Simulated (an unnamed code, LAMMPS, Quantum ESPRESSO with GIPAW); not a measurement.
# Zr2Si10Ca2O26: from melt to NMR spectrum, part 2 of 3

LAMMPS, the unnamed code and Quantum ESPRESSO with GIPAW; PBEsol.

So far: Making the glass; DFT relaxation.

## 3. Electric field gradients

Quadrupolar couplings follow from the ground-state density, with its shape near the nuclei restored by PAW, so they come from a single point.

This step: DFT, PBEsol, plane waves, PAW, scalar-relativistic, field gradients; PAW set soft_1, on the relaxed atoms.

Input file input.yaml:

```yaml
crystal:
  lattice:
    - [7.86066942, 0.16738647, 0.23118411]
    - [0.16738647, 8.34847995, -0.08234282]
    - [0.23118411, -0.08234282, 8.31471486]
  atoms:
    - { symbol: Zr, position: [0.23017854, 0.03755268, 0.18273554] }
    - { symbol: Zr, position: [0.60490845, 0.51437411, 0.57054216] }
[... 32 atom lines left out ...]
    - { symbol: O, position: [1.00379542, 0.0832618, 0.0938785] }
    - { symbol: O, position: [0.62278365, 0.60485338, 0.1013302] }
    - { symbol: O, position: [0.08169614, 0.32629765, 0.53622461] }
    - { symbol: O, position: [0.98219529, 0.85469638, 0.83164348] }
    - { symbol: O, position: [0.68818897, 0.93919112, 0.40486606] }
    - { symbol: O, position: [0.54093799, 0.82695406, 0.90165401] }
  symmetry: { detect: false }
kpoints:
  mp_grid: { grid: [2, 2, 2] }
scf:
  occupations: { method: fixed }
hamiltonian:
  xc: pbesol
  pseudopotentials:
    kind: paw
    frozen_core: stored
    paw: { folder: soft_1 }
    xc_functional: pbe
output:
  forces: true
  stress: true
  efg: { quadrupole_moments_barn: { Zr: -0.176, Ca: -0.0408, O: -0.02558 } }
  write_density: true
  write_potential: true
  elf: true
  volumetric_format: npy
```

Launch:

```console
$ dft run input.yaml --threads 4 --pin off --max-ram 14336MiB --backend cpu --events-out ev --progress --plain --runs-dir out
```

Output:

```text
[... set-up, SCF cycles and energies left out ...]
--- PAW observables at the nuclei: V_zz in 10²¹ V/m², potentials from the cell's mean, atoms counted from 1 ---
  atom   1  Zr V_zz =   +16.148307   η = 0.4223   by run symmetry: not_imposed   C_q = -68.7217 MHz
            electrostatic potential = -5918.147883 V   contact ρ = none
  atom   2  Zr V_zz =   -14.833548   η = 0.6126   by run symmetry: not_imposed   C_q = +63.1266 MHz
            electrostatic potential = -5918.195638 V   contact ρ = none
  atom   3  Si V_zz =    -2.460951   η = 0.7804   by run symmetry: not_imposed
            electrostatic potential = -1355.620234 V   contact ρ = none
  atom   4  Si V_zz =    +1.883967   η = 0.6515   by run symmetry: not_imposed
            electrostatic potential = -1355.185302 V   contact ρ = none
  atom   5  Si V_zz =    -2.771534   η = 0.9125   by run symmetry: not_imposed
            electrostatic potential = -1355.811921 V   contact ρ = none
  atom   6  Si V_zz =    +1.949676   η = 0.4235   by run symmetry: not_imposed
            electrostatic potential = -1355.513701 V   contact ρ = none
  atom   7  Si V_zz =    -3.000510   η = 0.5629   by run symmetry: not_imposed
            electrostatic potential = -1355.606488 V   contact ρ = none
  atom   8  Si V_zz =    -2.894451   η = 0.3828   by run symmetry: not_imposed
            electrostatic potential = -1355.408158 V   contact ρ = none
  atom   9  Si V_zz =    -1.665641   η = 0.2055   by run symmetry: not_imposed
            electrostatic potential = -1355.791240 V   contact ρ = none
  atom  10  Si V_zz =    -2.925641   η = 0.5767   by run symmetry: not_imposed
            electrostatic potential = -1355.765931 V   contact ρ = none
  atom  11  Si V_zz =    +4.179950   η = 0.6685   by run symmetry: not_imposed
            electrostatic potential = -1356.948347 V   contact ρ = none
  atom  12  Si V_zz =    -2.867809   η = 0.3672   by run symmetry: not_imposed
            electrostatic potential = -1355.604585 V   contact ρ = none
  atom  13  Ca V_zz =    -5.036130   η = 0.8386   by run symmetry: not_imposed   C_q = +4.9683 MHz
            electrostatic potential = -2213.340996 V   contact ρ = none
  atom  14  Ca V_zz =    +3.841088   η = 0.7133   by run symmetry: not_imposed   C_q = -3.7894 MHz
            electrostatic potential = -2212.490258 V   contact ρ = none
  atom  15  O  V_zz =    +9.538250   η = 0.1766   by run symmetry: not_imposed   C_q = -5.8996 MHz
            electrostatic potential = -619.081737 V   contact ρ = none
  atom  16  O  V_zz =    +5.280738   η = 0.4073   by run symmetry: not_imposed   C_q = -3.2663 MHz
            electrostatic potential = -619.473175 V   contact ρ = none
  atom  17  O  V_zz =    +5.899876   η = 0.3931   by run symmetry: not_imposed   C_q = -3.6492 MHz
            electrostatic potential = -620.313387 V   contact ρ = none
  atom  18  O  V_zz =    +6.645399   η = 0.8969   by run symmetry: not_imposed   C_q = -4.1103 MHz
            electrostatic potential = -619.062525 V   contact ρ = none
  atom  19  O  V_zz =    +5.038367   η = 0.3827   by run symmetry: not_imposed   C_q = -3.1163 MHz
            electrostatic potential = -620.148421 V   contact ρ = none
  atom  20  O  V_zz =    +7.789651   η = 0.9040   by run symmetry: not_imposed   C_q = -4.8181 MHz
            electrostatic potential = -619.042555 V   contact ρ = none
  atom  21  O  V_zz =   +10.310358   η = 0.0732   by run symmetry: not_imposed   C_q = -6.3772 MHz
            electrostatic potential = -619.613681 V   contact ρ = none
  atom  22  O  V_zz =    +4.504961   η = 0.4913   by run symmetry: not_imposed   C_q = -2.7864 MHz
            electrostatic potential = -619.832198 V   contact ρ = none
  atom  23  O  V_zz =   +11.171399   η = 0.1365   by run symmetry: not_imposed   C_q = -6.9098 MHz
            electrostatic potential = -619.196116 V   contact ρ = none
  atom  24  O  V_zz =    +9.791913   η = 0.0047   by run symmetry: not_imposed   C_q = -6.0565 MHz
            electrostatic potential = -619.398581 V   contact ρ = none
  atom  25  O  V_zz =    +5.457035   η = 0.5693   by run symmetry: not_imposed   C_q = -3.3753 MHz
[...]
atom  26  O  V_zz =    +5.698833   η = 0.2727   by run symmetry: not_imposed   C_q = -3.5249 MHz
[...]
atom  27  O  V_zz =    +6.142554   η = 0.4162   by run symmetry: not_imposed   C_q = -3.7993 MHz
[...]
atom  28  O  V_zz =    +5.754841   η = 0.1810   by run symmetry: not_imposed   C_q = -3.5595 MHz
[...]
atom  29  O  V_zz =    +7.985813   η = 0.7485   by run symmetry: not_imposed   C_q = -4.9394 MHz
[...]
atom  30  O  V_zz =   +10.184349   η = 0.0467   by run symmetry: not_imposed   C_q = -6.2992 MHz
[...]
atom  31  O  V_zz =    +6.764327   η = 0.1479   by run symmetry: not_imposed   C_q = -4.1839 MHz
[...]
atom  32  O  V_zz =    +4.999801   η = 0.3836   by run symmetry: not_imposed   C_q = -3.0925 MHz
[...]
atom  33  O  V_zz =    +9.459495   η = 0.2788   by run symmetry: not_imposed   C_q = -5.8509 MHz
            electrostatic potential = -619.407437 V   contact ρ = none
  atom  34  O  V_zz =    +7.369492   η = 0.6379   by run symmetry: not_imposed   C_q = -4.5582 MHz
            electrostatic potential = -619.491457 V   contact ρ = none
  atom  35  O  V_zz =    +6.774866   η = 0.1186   by run symmetry: not_imposed   C_q = -4.1904 MHz
            electrostatic potential = -620.308744 V   contact ρ = none
  atom  36  O  V_zz =    +7.636062   η = 0.4503   by run symmetry: not_imposed   C_q = -4.7231 MHz
            electrostatic potential = -619.544367 V   contact ρ = none
  atom  37  O  V_zz =   +10.171905   η = 0.3632   by run symmetry: not_imposed   C_q = -6.2915 MHz
            electrostatic potential = -619.258414 V   contact ρ = none
  atom  38  O  V_zz =    +4.098261   η = 0.7824   by run symmetry: not_imposed   C_q = -2.5349 MHz
            electrostatic potential = -621.716345 V   contact ρ = none
  atom  39  O  V_zz =    +8.695565   η = 0.4244   by run symmetry: not_imposed   C_q = -5.3784 MHz
            electrostatic potential = -619.516745 V   contact ρ = none
  atom  40  O  V_zz =    +9.858811   η = 0.2538   by run symmetry: not_imposed   C_q = -6.0979 MHz
            electrostatic potential = -619.047183 V   contact ρ = none
--- Band table (eV; the first three rows and the last of 8) ---
[...]
```

The job ended after 31 s (4 threads of Arm Neoverse V1, shared host; peak memory 2.1 GiB; 2 min of CPU time).

The largest coupling is 68.7 MHz, on Zr1 (Zr[6]).

Valence density in the bc plane at fractional x = 0.241, with atoms of Zr and Si and Ca and O within 0.2 Å of it. It is the smooth field of the valence electrons, not physical close to the nuclei.

Ten steps, logarithmic in the rise over the least value, from '0' (0.0 e/Å³) to '9' (7.2 e/Å³), each cell a mean:
```
23331000000000012332111
12221112211000013564211
11111135653111136887410
00000268885212247998520
00000379986322236897510
00000268985222224665300
00000146653222212332000
00000012321111100000000
00000012221100000000000
00000112332110000000000
10000123333211000000001
21000123333333210000112
32101233223455431000123
43112344324578742000134
43224676534578742101123
66546898633466542111124
88756898532234333332246
88865776421112234554357
88853443210001236887557
77632111000000136998545
44321000000000135887423
23321000000000023554311
```
Columns run along b (8.4 Å), rows up along c (8.3 Å). Atoms in or near the plane, at fractional coordinates: Zr at (0.04, 0.18), Si at (0.39, 0.41), Ca at (0.78, 0.82), Ca at (0.35, 0.78), O at (0.78, 0.10), O at (0.27, 0.26).

Electrostatic potential energy in the bc plane at fractional x = 0.241, with atoms of Zr and Si and Ca and O within 0.2 Å of it. With pseudopotentials it is smooth inside the atoms' cores, unlike the true potential.

Ten even steps from '0' (-50 eV) to '9' (11 eV), each cell a mean:
```
99999999999999999888999
99999988888999987657899
99999876567999985103789
99999851026899973001689
99999740005899984002689
99999851026899987546889
99999875468999998888899
99999988889999999999999
99999999999999999999999
99999999889999999999999
99999998767899999999999
99999985333799999999999
99999974463677999999999
99999984443644699999999
88899755445743589999998
44687313788976888999986
00266313899999888899873
00047657999999888778851
00158999999999987335861
22478999999999996213874
66789999999999997335887
88999999999999999889999
```
Columns run along b (8.4 Å; values clipped at the 3rd and 97th percentile), rows up along c (8.3 Å). Atoms in or near the plane, at fractional coordinates: Zr at (0.04, 0.18), Si at (0.39, 0.41), Ca at (0.78, 0.82), Ca at (0.35, 0.78), O at (0.78, 0.10), O at (0.27, 0.26).

## 4. Ground state in pw.x

The magnetic response is built on the occupied wave functions of its own program, converged tightly since errors pass straight into the currents. One k-point at (¼, ¼, ¼) stands for the zone, which converges faster than Γ at the same cost.

A patched development version of Quantum ESPRESSO. The PAW files were made with ld1.x from the pslibrary 1.0.0 recipes, with GIPAW reconstruction switched on.

Input file scf.in:

```
&control
  calculation = 'scf'
  prefix = 'x'
  outdir = './tmp/'
  pseudo_dir = './'
/
&system
  ibrav = 0
  nat = 40
  ntyp = 4
  ecutwfc = 50
  ecutrho = 330
  nbnd = 120
  nosym = .true.
/
&electrons
  conv_thr = 1.0d-09
  mixing_beta = 0.7
  electron_maxstep = 100
/
ATOMIC_SPECIES
  Zr 91.224 Zr.pbesol-spn-kjpaw_psl.1.0.0-gipaw.UPF
  Si 28.085 Si.pbesol-n-kjpaw_psl.1.0.0-gipaw.UPF
  Ca 40.078 Ca.pbesol-spn-kjpaw_psl.1.0.0-gipaw.UPF
  O 15.999 O.pbesol-n-kjpaw_psl.1.0.0-gipaw.UPF
CELL_PARAMETERS angstrom
  7.86066942 0.16738647 0.23118411
  0.16738647 8.34847995 -0.08234282
  0.23118411 -0.08234282 8.31471486
ATOMIC_POSITIONS crystal
  Zr 0.23017854 0.03755268 0.18273554
  Zr 0.60490845 0.51437411 0.57054216
  Si 0.22971980 0.39053846 0.40701929
  Si 0.53559519 0.01772115 0.86477214
  Si 0.50135446 0.92191104 0.50135428
  Si 0.87776444 0.89700452 0.46255859
  Si 0.10697638 0.69508486 0.22177092
  Si 0.87773294 0.17530358 0.97957044
  Si 0.78376266 0.50544877 0.17301465
  Si 0.59224238 0.63750330 0.91652983
  Si 0.93801774 0.69297603 0.74501796
  Si 0.92699229 0.23233737 0.62752877
  Ca 0.25617394 0.77856148 0.82282807
  Ca 0.25483321 0.35276406 0.78054155
  O 0.49117241 0.03453646 0.67388589
  O 0.36461748 0.08743644 0.96791383
  O 0.74139854 0.31535693 0.62777830
  O 0.76230125 0.59532121 0.79872178
  O 0.48483843 0.73986771 0.56566628
  O 0.02456272 0.86008216 0.31727114
  O 0.80450991 0.33564669 0.07787361
  O 0.45368549 0.53455160 0.82831582
  O 0.70773384 0.09445482 0.91654590
  O 0.94414000 0.05162573 0.55396365
  O 0.24055355 0.78183167 0.10073475
  O 0.24718873 0.26801727 0.25533459
  O 0.39323139 0.39725279 0.52173809
  O 0.73106801 0.49671117 0.36099472
  O 0.99126793 0.22681113 0.81485814
  O 0.18907992 0.57298347 0.34873873
  O 0.35722430 0.97811780 0.38292662
  O 0.10211686 0.57179915 0.74947726
  O 0.95792077 0.60188810 0.13541999
  O 0.87183760 0.73067591 0.56119689
  O 1.00379542 0.08326180 0.09387850
  O 0.62278365 0.60485338 0.10133020
  O 0.08169614 0.32629765 0.53622461
  O 0.98219529 0.85469638 0.83164348
  O 0.68818897 0.93919112 0.40486606
  O 0.54093799 0.82695406 0.90165401
K_POINTS crystal
  1
  0.25 0.25 0.25 1
```

Launch:

```console
$ mpirun -np 4 pw.x -in scf.in > scf.out
```

Output:

```text
bravais-lattice index     =            0
     lattice parameter (alat)  =      14.8643  a.u.
     unit-cell volume          =    3677.2441 (a.u.)^3
     number of atoms/cell      =           40
     number of atomic types    =            4
     number of electrons       =       240.00
     number of Kohn-Sham states=          120
     kinetic-energy cutoff     =      50.0000  Ry
     charge density cutoff     =     330.0000  Ry
     scf convergence threshold =      1.0E-09
     mixing beta               =       0.7000
     number of iterations used =            8  plain     mixing
     Exchange-correlation= SLA-PW-PSX-PSC
                           (   1   4  10   8   0   0   0)
[...]
Zr               12.00    91.22400     Zr( 1.00)
     Si                4.00    28.08500     Si( 1.00)
     Ca               10.00    40.07800     Ca( 1.00)
     O                 6.00    15.99900     O ( 1.00)

     No symmetry found
[...]
number of k points=     1
[...]
Dense  grid:   372241 G-vectors     FFT dimensions: (  90,  96,  96)

     Smooth grid:   175705 G-vectors     FFT dimensions: (  72,  72,  72)

     Check: negative core charge=   -0.000003

     Initial potential from superposition of free atoms

     starting charge     239.9814, renormalised to     240.0000
     Starting wfcs are  186 randomized atomic wfcs

     Self-consistent Calculation

     iteration #  1     ecut=    50.00 Ry     beta= 0.70
     Davidson diagonalization with overlap
     ethr =  1.00E-02,  avg # of iterations =  2.0

     total energy              =   -2392.16944193 Ry
     estimated scf accuracy    <      13.06991774 Ry

     iteration #  2     ecut=    50.00 Ry     beta= 0.70
     Davidson diagonalization with overlap
     ethr =  5.45E-03,  avg # of iterations =  7.0

     total energy              =   -2399.76969016 Ry
     estimated scf accuracy    <       6.93824485 Ry

     iteration #  3     ecut=    50.00 Ry     beta= 0.70
     Davidson diagonalization with overlap
     ethr =  2.89E-03,  avg # of iterations =  4.0

     total energy              =   -2399.74340751 Ry
     estimated scf accuracy    <       1.62608301 Ry

     iteration #  4     ecut=    50.00 Ry     beta= 0.70
     Davidson diagonalization with overlap
     ethr =  6.78E-04,  avg # of iterations =  6.0

     total energy              =   -2400.93881587 Ry
     estimated scf accuracy    <       0.29011984 Ry

     iteration #  5     ecut=    50.00 Ry     beta= 0.70
     Davidson diagonalization with overlap
     ethr =  1.21E-04,  avg # of iterations =  6.0

     total energy              =   -2401.03275425 Ry
     estimated scf accuracy    <       0.04204518 Ry

     iteration #  6     ecut=    50.00 Ry     beta= 0.70
     Davidson diagonalization with overlap
     ethr =  1.75E-05,  avg # of iterations = 12.0

     total energy              =   -2401.03166205 Ry
     estimated scf accuracy    <       0.38610644 Ry

[...]
total energy              =   -2401.06315040 Ry
[...]
iteration # 23     ecut=    50.00 Ry     beta= 0.70
     Davidson diagonalization with overlap
     ethr =  5.55E-12,  avg # of iterations =  8.0

     total energy              =   -2401.06315041 Ry
     estimated scf accuracy    <          5.4E-09 Ry

     iteration # 24     ecut=    50.00 Ry     beta= 0.70
     Davidson diagonalization with overlap
     ethr =  2.25E-12,  avg # of iterations = 10.0

     total energy              =   -2401.06315041 Ry
     estimated scf accuracy    <       0.00000001 Ry

     iteration # 25     ecut=    50.00 Ry     beta= 0.70
     Davidson diagonalization with overlap
     ethr =  2.25E-12,  avg # of iterations =  4.0

     End of self-consistent calculation
     [one-electron energies left out]

!    total energy              =   -2401.06315041 Ry
     total all-electron energy =    -26800.805553 Ry
     estimated scf accuracy    <          4.8E-10 Ry

     The total energy is the sum of the following terms:
     one-electron contribution =    -654.62614740 Ry
     hartree contribution      =     454.63270305 Ry
     xc contribution           =    -316.24485855 Ry
     ewald contribution        =    -771.98686564 Ry
     one-center paw contrib.   =   -1112.83798186 Ry

     convergence has been achieved in  25 iterations
[...]
JOB DONE.
```

(Part 2 of 3 ends here.)

[Banner, clock, file and message-heading lines were taken out of the pw.x and gipaw.x logs.]

[Logs are printed without paths, hosts, clocks, repeated set-up lines and the standing remarks that a program may print on its own settings, such as how far it seeks lower states.]

[Hosts, paths, dates, database ids (printed as entryN), source tags and the programs' standing remarks are cut or masked in the printed files.]

[Where a shifted k mesh is named, it is that of the shielding runs; field gradients and relaxations by the unnamed code can have run on the unshifted mesh.]

[This study's Quantum ESPRESSO runs used a patched development version (8.0dev).]
